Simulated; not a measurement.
**C on Pt(100): change of the work function**

Aim: the work function of Pt(100) at several coverages of C (hollow site), and the dipole that each adsorbate carries.

Main program and level: unnamed code; plane-wave DFT, PBE, built-in PAW.

## 1. Starting point

The cell holds 4 atoms: 4 Pt. Cell: a = 2.772 Å, b = 2.772 Å, c = 23.880 Å, α = 90.0°, β = 90.0°, γ = 90.0°. Vacuum lies along c.

Coordinates:

```cif
data_structure
_symmetry_space_group_name_H-M 'P 1'
_symmetry_Int_Tables_number 1
_cell_length_a 2.7719
_cell_length_b 2.7719
_cell_length_c 23.8800
_cell_angle_alpha 90.000
_cell_angle_beta 90.000
_cell_angle_gamma 90.000
_cell_volume 183.47
loop_
_atom_site_label
_atom_site_type_symbol
_atom_site_fract_x
_atom_site_fract_y
_atom_site_fract_z
_atom_site_occupancy
Pt1 Pt 0.50000 0.50000 0.37688 1
Pt2 Pt 0.00000 0.00000 0.45896 1
Pt3 Pt 0.50000 0.50000 0.54104 1
Pt4 Pt 0.00000 0.00000 0.62312 1
```

## 2. The clean slab

The bare slab comes first, as the zero from which every change is counted. The two lowest layers are held at bulk places and the upper ones relax. The dipole correction removes the false field that a one-sided slab makes across the periodic vacuum, so each face gets a flat vacuum level of its own.

Contents of input.yaml:

```yaml
crystal:
  lattice:
    - [2.7718585823, 0.0, 0.0]
    - [0.0, 2.7718585823, 0.0]
    - [0.0, 0.0, 23.88]
  atoms:
    - { symbol: Pt, position: [0.5, 0.5, 0.3768844221] }
    - { symbol: Pt, position: [0.0, 0.0, 0.458961474] }
    - { symbol: Pt, position: [0.5, 0.5, 0.541038526] }
    - { symbol: Pt, position: [0.0, 0.0, 0.6231155779] }
kpoints:
  mp_grid: { grid: [12, 12, 1] }
hamiltonian:
  xc: pbe
scf:
  occupations: { method: fermi_dirac, width: 0.1 }
  convergence: { dr2_threshold: 1.0e-08 }
efield:
  axis: 3
  dipole_correction: true
  ramp_position: 0.97
  ramp_width: 0.06
relax:
  f_tol: 0.02
  max_steps: 60
  constraints: [{ sites: [0, 1] }]
output:
  write_potential: true
  write_density: true
  volumetric_format: npy
```

On the command line:

```
$ dft run input.yaml --threads 4 --pin off --max-ram 16384MiB --backend cpu --events-out ev --progress --plain --runs-dir out
```

Numbers of over 12 decimals in the logs are rounded to 6 here.

The log of the run:

```text
Engine: dft, aarch64-unknown-linux-gnu
Pseudopotentials: kind: paw
Pseudopotential: Pt, paw, valence charge 18, recommended cutoff 420 eV (normal), Pt.paw
Functional definition: PBE
  parameter kappa = 0.804
  parameter beta = 0.066725
  exchange = pbe_x(kappa = kappa, mu = beta*pi^2/3)
  correlation = pbe_c(beta = beta)
Crystal: 4 atoms, lattice volume = 183.475 Å³
Basis set: ecut = 420 eV, 3659 PW (Γ), exchange–correlation on 40×40×320 points (8 copies of the dense FFT grid, shifted against one another)
Bands: 44, of which v1, the nominal top of the filled ones, is band 36 counted from 1 (35 counted from 0)
Symmetry: 8 space group operations
k-points: 28 of 144
Non-local potential: Pt, projectors of the file, l = 0: 3, l = 1: 2, l = 2: 2, l = 3: 1
PAW form: soft (Blöchl's): semilocal exchange-correlation on the pseudo side does not see the compensation charge
PAW one-centre angular grid: Pt, 590 points (default); XC on 64 Gauss nodes
Initial density: superposition of atomic densities (neutral atoms: chi_scale 0, normalization atom), corrected by the library's trained network
Initial wavefunctions: pseudopotential atomic-orbital guess
Functional: x = pbe(κ = 0.804, μ = 0.219515), c = pbe(β = 0.066725)
SCF iter   1: F=—  HF=-50090.468609 eV  |F-HF|=—  |Δ(HF+E_count)|=         —  Δρ=8.04e-3  dr2=7.30e-1  ethr=1.77e-3  p=0.000 e·Å  D=1.04e-13 V/Å  ΔV_dip=-0.00 eV  dr2_dipole=4.98e-7  V_vac-E_F(+/−)=5.19/5.19 eV  ⟨swp⟩=8.3  Hψ=5558  notcnv=0  defer=9
efield: sawtooth ramp at fractional position 0.9700 (set: `efield.ramp_position`, or a place that a band, a saddle search or an elastic batch's reference lends), width 0.0600; the density the first Hamiltonian is built on has a dipole p = 0.000 e·Å; the dipole correction subtracts the counter field D = 1.04e-13 V/Å, which shifts the + side's vacuum level by -0.00 eV against the − side's; the planar-averaged density in the ramp window peaks in size at 3.8e-6 e/Å³
preconditioner: auto → LDOS  [metal: Δε(μ)=0.022 eV  Ē_g=7.459 eV  σ=0.100 eV  W_gap=0.05  n_scr=36 (ndim 8)  ℏωp=17.3 eV  f_vac=0.607  D(μ)=6.87/eV (n_scr^D=54)  β→1.0]
SCF iter   2: F=—  HF=-50090.449355 eV  |F-HF|=—  |Δ(HF+E_count)|=   1.93e-2  Δρ=5.49e-3  dr2=9.54e-2  ethr=1.01e-3  p=0.000 e·Å  D=3.52e-5 V/Å  ΔV_dip=-0.00 eV  dr2_dipole=5.42e-7  V_vac-E_F(+/−)=5.66/5.67 eV  ⟨swp⟩=2.4  Hψ=1628  notcnv=0  defer=30
SCF iter   3: F=—  HF=-50090.441055 eV  |F-HF|=—  |Δ(HF+E_count)|=   8.30e-3  Δρ=1.95e-3  dr2=6.90e-2  ethr=1.33e-4  p=0.000 e·Å  D=4.87e-6 V/Å  ΔV_dip=-0.00 eV  dr2_dipole=4.18e-8  V_vac-E_F(+/−)=5.55/5.55 eV  ⟨swp⟩=2.0  Hψ=1911  notcnv=0  defer=30
SCF iter   4: F=—  HF=-50090.437309 eV  |F-HF|=—  |Δ(HF+E_count)|=   3.75e-3  Δρ=6.62e-4  dr2=1.10e-3  ethr=9.59e-5  p=0.000 e·Å  D=7.89e-7 V/Å  ΔV_dip=-0.00 eV  dr2_dipole=9.83e-10  V_vac-E_F(+/−)=5.66/5.66 eV  ⟨swp⟩=1.8  Hψ=1304  notcnv=0  defer=30
SCF iter   5: F=—  HF=-50090.437574 eV  |F-HF|=—  |Δ(HF+E_count)|=   2.65e-4  Δρ=2.48e-4  dr2=1.11e-4  ethr=1.52e-6  p=0.000 e·Å  D=8.19e-7 V/Å  ΔV_dip=-0.00 eV  dr2_dipole=2.05e-10  V_vac-E_F(+/−)=5.65/5.65 eV  ⟨swp⟩=2.8  Hψ=2122  notcnv=0  defer=30
SCF iter   6: F=—  HF=-50090.437595 eV  |F-HF|=—  |Δ(HF+E_count)|=   2.06e-5  Δρ=5.85e-5  dr2=1.53e-5  ethr=1.55e-7  p=-0.000 e·Å  D=-4.67e-8 V/Å  ΔV_dip=0.00 eV  dr2_dipole=3.46e-11  V_vac-E_F(+/−)=5.64/5.64 eV  ⟨swp⟩=2.1  Hψ=1826  notcnv=0  defer=30
SCF iter   7: F=—  HF=-50090.437619 eV  |F-HF|=—  |Δ(HF+E_count)|=   2.43e-5  Δρ=2.04e-5  dr2=1.14e-6  ethr=2.12e-8  p=-0.000 e·Å  D=-2.67e-7 V/Å  ΔV_dip=0.00 eV  dr2_dipole=3.82e-11  V_vac-E_F(+/−)=5.64/5.64 eV  ⟨swp⟩=2.3  Hψ=1864  notcnv=0  defer=30
SCF iter   8: F=—  HF=-50090.437617 eV  |F-HF|=—  |Δ(HF+E_count)|=   1.89e-6  Δρ=8.32e-6  dr2=3.11e-7  ethr=1.58e-9  p=0.000 e·Å  D=8.03e-9 V/Å  ΔV_dip=-0.00 eV  dr2_dipole=2.56e-13  V_vac-E_F(+/−)=5.64/5.64 eV  ⟨swp⟩=3.0  Hψ=2287  notcnv=0  defer=28
SCF iter   9: F=—  HF=-50090.437617 eV  |F-HF|=—  |Δ(HF+E_count)|=   1.58e-8  Δρ=1.89e-6  dr2=2.08e-8  ethr=4.31e-10  p=-0.000 e·Å  D=-4.39e-8 V/Å  ΔV_dip=0.00 eV  dr2_dipole=1.32e-12  V_vac-E_F(+/−)=5.64/5.64 eV  ⟨swp⟩=2.0  Hψ=1753  notcnv=0  defer=28
SCF iter  10: F=-50090.437617 eV  HF=-50090.437617 eV  |F-HF|=2.75e-9  |Δ(HF+E_count)|=   8.80e-9  Δρ=3.52e-7  dr2=3.02e-10  ethr=1.39e-11  p=-0.000 e·Å  D=-1.79e-8 V/Å  ΔV_dip=0.00 eV  dr2_dipole=1.19e-13  V_vac-E_F(+/−)=5.64/5.64 eV  ⟨swp⟩=10.2  Hψ=8697  notcnv=0
SCF 1 converged in 10 iterations: F = -50090.437617 eV  dr2 = 3.02e-10
  greatest PAW one-centre occupation: 1.000 electrons in one spin orbital (limit 2), on the Pt atom at site 2 (counted from 0), in its partial waves of l = 0
relax step   1: F+E_penalty+E_count = -50090.43761743 eV  Δ(F+E_penalty+E_count) = +0.000e0 eV  max|allowed force component| = 2.113e-1 eV/Å  Δτ_max = 0.0000 Å  (10 SCF iters, accepted)
Initial density: handed on by an earlier stage of this run
Initial wavefunctions: those handed on with the density
iter 1 solved again at ethr=1.68e-4 eV; its pass at ethr=3.10e-3 eV (dr2=1.21e-1 eV) is discarded
SCF iter   1: F=—  HF=-50090.448861 eV  |F-HF|=—  |Δ(HF+E_count)|=         —  Δρ=7.20e-3  dr2=1.44e-1  ethr=1.68e-4  p=0.000 e·Å  D=1.16e-7 V/Å  ΔV_dip=-0.00 eV  dr2_dipole=2.86e-2  V_vac-E_F(+/−)=5.68/5.68 eV  ⟨swp⟩=2.0  Hψ=4900  notcnv=0  defer=32
efield: sawtooth ramp at fractional position 0.9700 (set: `efield.ramp_position`, or a place that a band, a saddle search or an elastic batch's reference lends), width 0.0600; the density the first Hamiltonian is built on has a dipole p = 0.000 e·Å; the dipole correction subtracts the counter field D = 1.16e-7 V/Å, which shifts the + side's vacuum level by -0.00 eV against the − side's; the planar-averaged density in the ramp window peaks in size at 7.2e-7 e/Å³
eigensolver tolerance schedule calibrated: the retry pair's looser diagonalisation under-reported the residual by θ = 0.16 (0.12/decade); ethr = c·dr2/N_el runs at the constant in force after the calibration composes with the one it found (an armed cap, an earlier calibration), c = 6.5e-2
preconditioner: auto → LDOS  [metal: Δε(μ)=0.007 eV  Ē_g=7.403 eV  σ=0.100 eV  W_gap=0.02  n_scr=36 (ndim 8)  ℏωp=17.3 eV  f_vac=0.602  D(μ)=7.40/eV (n_scr^D=64)  β→1.0]
SCF iter   2: F=—  HF=-50090.446790 eV  |F-HF|=—  |Δ(HF+E_count)|=   2.07e-3  Δρ=3.16e-3  dr2=5.27e-2  ethr=1.30e-4  p=0.004 e·Å  D=4.28e-3 V/Å  ΔV_dip=-0.10 eV  dr2_dipole=1.12e-2  V_vac-E_F(+/−)=5.57/5.67 eV  ⟨swp⟩=2.0  Hψ=2079  notcnv=0  defer=32
[...]
SCF iter   4: F=—  HF=-50090.445358 eV  |F-HF|=—  |Δ(HF+E_count)|=   1.13e-3  Δρ=1.63e-4  dr2=6.22e-5  ethr=9.24e-6  p=-0.000 e·Å  D=-5.09e-5 V/Å  ΔV_dip=0.00 eV  dr2_dipole=3.74e-6  V_vac-E_F(+/−)=5.65/5.65 eV  ⟨swp⟩=2.0  Hψ=1819  notcnv=0  defer=33
SCF iter   5: F=—  HF=-50090.445347 eV  |F-HF|=—  |Δ(HF+E_count)|=   1.14e-5  Δρ=5.80e-5  dr2=2.88e-5  ethr=8.64e-8  p=-0.000 e·Å  D=-5.54e-5 V/Å  ΔV_dip=0.00 eV  dr2_dipole=1.59e-7  V_vac-E_F(+/−)=5.65/5.65 eV  ⟨swp⟩=3.0  Hψ=2355  notcnv=0  defer=33
SCF iter   6: F=—  HF=-50090.445350 eV  |F-HF|=—  |Δ(HF+E_count)|=   3.11e-6  Δρ=2.93e-5  dr2=1.00e-5  ethr=4.00e-8  p=-0.000 e·Å  D=-9.50e-5 V/Å  ΔV_dip=0.00 eV  dr2_dipole=4.97e-10  V_vac-E_F(+/−)=5.65/5.65 eV  ⟨swp⟩=1.0  Hψ=1199  notcnv=0  defer=33
SCF iter   7: F=—  HF=-50090.445343 eV  |F-HF|=—  |Δ(HF+E_count)|=   6.53e-6  Δρ=1.44e-5  dr2=1.38e-6  ethr=1.39e-8  p=-0.000 e·Å  D=-1.18e-4 V/Å  ΔV_dip=0.00 eV  dr2_dipole=5.10e-9  V_vac-E_F(+/−)=5.65/5.65 eV  ⟨swp⟩=1.1  Hψ=1219  notcnv=0  defer=33
SCF iter   8: F=—  HF=-50090.445344 eV  |F-HF|=—  |Δ(HF+E_count)|=   6.77e-7  Δρ=5.00e-6  dr2=9.92e-8  ethr=1.91e-9  p=-0.000 e·Å  D=-1.35e-4 V/Å  ΔV_dip=0.00 eV  dr2_dipole=3.42e-10  V_vac-E_F(+/−)=5.65/5.65 eV  ⟨swp⟩=2.0  Hψ=1449  notcnv=0  defer=33
SCF iter   9: F=—  HF=-50090.445344 eV  |F-HF|=—  |Δ(HF+E_count)|=   1.17e-7  Δρ=1.59e-6  dr2=1.06e-8  ethr=1.38e-10  p=-0.000 e·Å  D=-1.32e-4 V/Å  ΔV_dip=0.00 eV  dr2_dipole=1.56e-10  V_vac-E_F(+/−)=5.65/5.65 eV  ⟨swp⟩=2.1  Hψ=1693  notcnv=0  defer=33
SCF iter  10: F=-50090.445344 eV  HF=-50090.445344 eV  |F-HF|=4.93e-9  |Δ(HF+E_count)|=   2.56e-8  Δρ=6.75e-7  dr2=2.59e-9  ethr=1.39e-11  p=-0.000 e·Å  D=-1.31e-4 V/Å  ΔV_dip=0.00 eV  dr2_dipole=4.34e-11  V_vac-E_F(+/−)=5.65/5.65 eV  ⟨swp⟩=9.1  Hψ=7976  notcnv=0
SCF 3 converged in 10 iterations: F = -50090.445344 eV  dr2 = 2.59e-9
relax step   3: F+E_penalty+E_count = -50090.44534417 eV  Δ(F+E_penalty+E_count) = -7.708e-3 eV  max|allowed force component| = 2.648e-2 eV/Å  Δτ_max = 0.0673 Å  (10 SCF iters, accepted)
SCF iter   1: F=—  HF=-50090.445437 eV  |F-HF|=—  |Δ(HF+E_count)|=         —  Δρ=3.18e-4  dr2=1.94e-4  ethr=7.05e-6  p=-0.000 e·Å  D=-1.31e-4 V/Å  ΔV_dip=0.00 eV  dr2_dipole=2.64e-5  V_vac-E_F(+/−)=5.66/5.65 eV  ⟨swp⟩=2.1  Hψ=2394  notcnv=0  defer=32
efield: sawtooth ramp at fractional position 0.9700 (set: `efield.ramp_position`, or a place that a band, a saddle search or an elastic batch's reference lends), width 0.0600; the density the first Hamiltonian is built on has a dipole p = -0.000 e·Å; the dipole correction subtracts the counter field D = -1.31e-4 V/Å, which shifts the + side's vacuum level by +0.00 eV against the − side's; the planar-averaged density in the ramp window peaks in size at 4.8e-7 e/Å³
preconditioner: auto → LDOS  [metal: Δε(μ)=0.022 eV  Ē_g=7.459 eV  σ=0.100 eV  W_gap=0.06  n_scr=36 (ndim 8)  ℏωp=17.3 eV  f_vac=0.605  D(μ)=7.26/eV (n_scr^D=64)  β→1.0]
SCF iter   2: F=—  HF=-50090.445425 eV  |F-HF|=—  |Δ(HF+E_count)|=   1.19e-5  Δρ=1.34e-4  dr2=8.54e-5  ethr=2.70e-7  p=0.000 e·Å  D=5.04e-5 V/Å  ΔV_dip=-0.00 eV  dr2_dipole=1.99e-5  V_vac-E_F(+/−)=5.65/5.65 eV  ⟨swp⟩=2.9  Hψ=2553  notcnv=0  defer=32
SCF iter   3: F=—  HF=-50090.445416 eV  |F-HF|=—  |Δ(HF+E_count)|=   9.02e-6  Δρ=4.28e-5  dr2=1.09e-5  ethr=1.19e-7  p=-0.000 e·Å  D=-1.63e-4 V/Å  ΔV_dip=0.00 eV  dr2_dipole=2.88e-7  V_vac-E_F(+/−)=5.66/5.65 eV  ⟨swp⟩=2.0  Hψ=1825  notcnv=0  defer=32
SCF iter   4: F=—  HF=-50090.445411 eV  |F-HF|=—  |Δ(HF+E_count)|=   5.54e-6  Δρ=1.49e-5  dr2=5.94e-7  ethr=1.51e-8  p=-0.000 e·Å  D=-1.36e-4 V/Å  ΔV_dip=0.00 eV  dr2_dipole=3.80e-9  V_vac-E_F(+/−)=5.66/5.65 eV  ⟨swp⟩=2.0  Hψ=1747  notcnv=0  defer=32
SCF iter   5: F=—  HF=-50090.445412 eV  |F-HF|=—  |Δ(HF+E_count)|=   1.84e-6  Δρ=5.87e-6  dr2=3.03e-7  ethr=8.25e-10  p=-0.000 e·Å  D=-1.31e-4 V/Å  ΔV_dip=0.00 eV  dr2_dipole=1.47e-9  V_vac-E_F(+/−)=5.66/5.65 eV  ⟨swp⟩=2.9  Hψ=2117  notcnv=0  defer=32
SCF iter   6: F=—  HF=-50090.445412 eV  |F-HF|=—  |Δ(HF+E_count)|=   4.17e-8  Δρ=3.53e-6  dr2=1.11e-7  ethr=4.20e-10  p=-0.000 e·Å  D=-1.33e-4 V/Å  ΔV_dip=0.00 eV  dr2_dipole=7.73e-10  V_vac-E_F(+/−)=5.66/5.65 eV  ⟨swp⟩=1.1  Hψ=1201  notcnv=0  defer=32
SCF iter   7: F=-50090.445413 eV  HF=-50090.445413 eV  |F-HF|=8.53e-9  |Δ(HF+E_count)|=   3.68e-8  Δρ=1.34e-6  dr2=8.34e-9  ethr=1.39e-11  p=-0.000 e·Å  D=-1.32e-4 V/Å  ΔV_dip=0.00 eV  dr2_dipole=3.90e-12  V_vac-E_F(+/−)=5.66/5.65 eV  ⟨swp⟩=9.0  Hψ=8757  notcnv=0
SCF 4 converged in 7 iterations: F = -50090.445413 eV  dr2 = 8.34e-9
relax step   4: F+E_penalty+E_count = -50090.44541254 eV  Δ(F+E_penalty+E_count) = -6.837e-5 eV  max|allowed force component| = 8.249e-4 eV/Å  Δτ_max = 0.0046 Å  (7 SCF iters, accepted)
NSCF: frozen V_eff on 28 k-points
the band table was solved once a step of the walk had ended and its energy, with any forces and stress, was formed, with the checks that follow a solve (6532 applications of the Hamiltonian). They found nothing against the state; the energy, forces and stress were not computed again (output.eigenvalues in the input reference)
WARN: The output density's exchange-correlation potential varies sharply where the density is thin. Do not read a vacuum level from v_tot or v_xc, or from such a field of the output density. On a cell that repeats whose density bears no net charge and no dipole along the vacuum's axis use v_es (v_loc + v_h of the components); under efield.dipole_correction with no amplitude use v_es + v_field, which holds any externa [...]
SCF converged after 7 iterations
Free energy (F): -50090.445413 eV
Harris-Foulkes:  -50090.445413 eV  (|F-HF|=8.53e-9)
Internal energy: -50090.216692 eV  (E = F + TS)
E sigma→0 (E₀):  -50090.331052 eV
Entropy (-TS):   -0.228721 eV (-57.180 meV/atom)
Fermi energy:    3.855133 eV
Dipole field:    D = -0.000129 V/Å  (p = -0.000131 e·Å, saw-weighted, corrected)
Work function:   Φ+ = 5.6553 eV   Φ− = 5.6522 eV
Levels:          The Fermi level and band energies are counted from a zero that moves with the ramp; work functions are not
--- Per-component energies (eV) ---
  E_band       = -1889.403345
  E_kinetic    = 2546.711662
  E_local      = -116444.306202  (includes V_loc(G=0)·N_el)
  E_nonlocal   = 801.046174
  E_hartree    = 56784.297527
  E_xc         = -1043.845394
  E_vxc        = -1206.741734  (∫ρ·V_xc dr)
  E_paw        = -37816.425362  (= ΣΔE_a)
  E_vpaw       = -1154.697666  (= ΣTr[D̂ρ^β])
  E_aug_tail   = 0.000804  (compensation charges beyond the density's cutoff)
  E_efield     = 0.000000  (sawtooth field / dipole correction)
  E_vefield    = 0.000241  (∫n·V_field dr)
  E_ewald      = 45082.304099
  E_smearing   = -0.228721  (= −TS)
  E_closure    = -0.000000  (closes the sum)
  Σ components = -50090.445413   (vs F -50090.445413, Δ=0.00e0)
--- Forces (eV/Å), atoms counted from 1 ---
  atom   1  Pt    -0.00000000     0.00000000    -0.09145915
  atom   2  Pt     0.00000000     0.00000000     0.09063185
  atom   3  Pt     0.00000000     0.00000000     0.00002566
  atom   4  Pt     0.00000000     0.00000000     0.00082491
  max |Σ_I F_I| component: 2.33e-5 eV/Å
--- Band table (eV; the first three rows and the last of 28) ---
  k-point 0: bands = [... 32 lower, 3.1245, 3.2159, 3.2159, 3.8341, 4.0018, 4.1157, 4.1157, 4.1269, ... 4 higher]
  k-point 1: bands = [... 32 lower, 2.7441, 2.7810, 3.4747, 3.5937, 3.6566, 3.8896, 4.1778, 4.7078, ... 4 higher]
  k-point 2: bands = [... 32 lower, 2.4631, 2.4811, 3.4027, 3.4128, 3.4257, 3.8354, 4.1687, 5.6199, ... 4 higher]
  k-point 27: bands = [... 32 lower, 4.3781, 4.3925, 4.9579, 4.9788, 7.2040, 7.2040, 9.9928, 9.9928, ... 4 higher]
--- Relaxed structure (4 steps of the walk, 4 accepted, 0 SCFs on fresh bases) ---
  F+E_penalty+E_count = -50090.44541254 eV   max|allowed force component| = 8.249e-4 eV/Å
  atoms:
    - { symbol: Pt, position: [0.5, 0.5, 0.3768844221] }
    - { symbol: Pt, position: [0.0, 0.0, 0.458961474] }
    - { symbol: Pt, position: [0.5, 0.5, 0.542925] }
    - { symbol: Pt, position: [0, 0.0, 0.625565] }
```

The job ended after 40 s (4 threads of Arm Neoverse N1, shared host; peak memory 0.54 GiB; 2.5 min of CPU time).

Relaxation path:

| step | energy less that of the first step (eV) | largest force component (eV/Å) |
| --- | --- | --- |
| 1 | 0.0000 | 0.2113 |
| 2 | 0.0000 | 0.1645 |
| 3 | -0.0077 | 0.0265 |
| 4 | -0.0078 | 0.0008 |

Forces are held to the 8 operations that the run works with; a distortion that breaks them can't arise in this run.

The atoms that moved most (Å):

| atom | dx | dy | dz | length |
| --- | --- | --- | --- | --- |
| Pt4 | 0.000 | 0.000 | 0.058 | 0.058 |
| Pt3 | 0.000 | 0.000 | 0.045 | 0.045 |

Numbers from this step:

| Property | Result |
| --- | --- |
| energy at zero smearing | -50090.3311 eV |
| work function, upper face | 5.655 eV |
| dipole along the normal | -1.31e-4 e·Å |

Running mean over 1.96 Å of the planar mean; the ramp of the sawtooth is left out. Electron's electrostatic potential energy less the Fermi level against z:

z (Å), electron's electrostatic potential energy less the Fermi level (eV) and a bar from the least value:
```
        3        5.7 ##############################
        4        5.7 ##############################
        5        5.6 ##############################
        6        5.6 ##############################
        7        5.0 #############################
        8       -3.0 ###############
        9      -11.3 #
       10      -12.0 
       11      -12.1 
       12      -11.7 #
       13      -12.1 
       14      -11.8 #
       15      -11.1 ##
       16       -2.2 #################
       17        5.1 #############################
       18        5.6 ##############################
       19        5.7 ##############################
       20        5.7 ##############################
```

The relaxation took 4 steps and lowered the energy by 0.0078 eV; the largest force on the free atoms ends at 8.2e-4 eV/Å.

The work function of the upper face is 5.66 eV.

(Part 1 of 4 ends here.)

[Logs are printed without paths, hosts, clocks, repeated set-up lines and the standing remarks that a program may print on its own settings, such as how far it seeks lower states.]

[Hosts, paths, dates, database ids (printed as entryN), source tags and the programs' standing remarks are cut or masked in the printed files.]

[Maps of the electrostatic potential energy from the program leave out the sawtooth potential of an applied field or a dipole correction, so their vacuum need not be flat; planar profiles and work functions include it.]
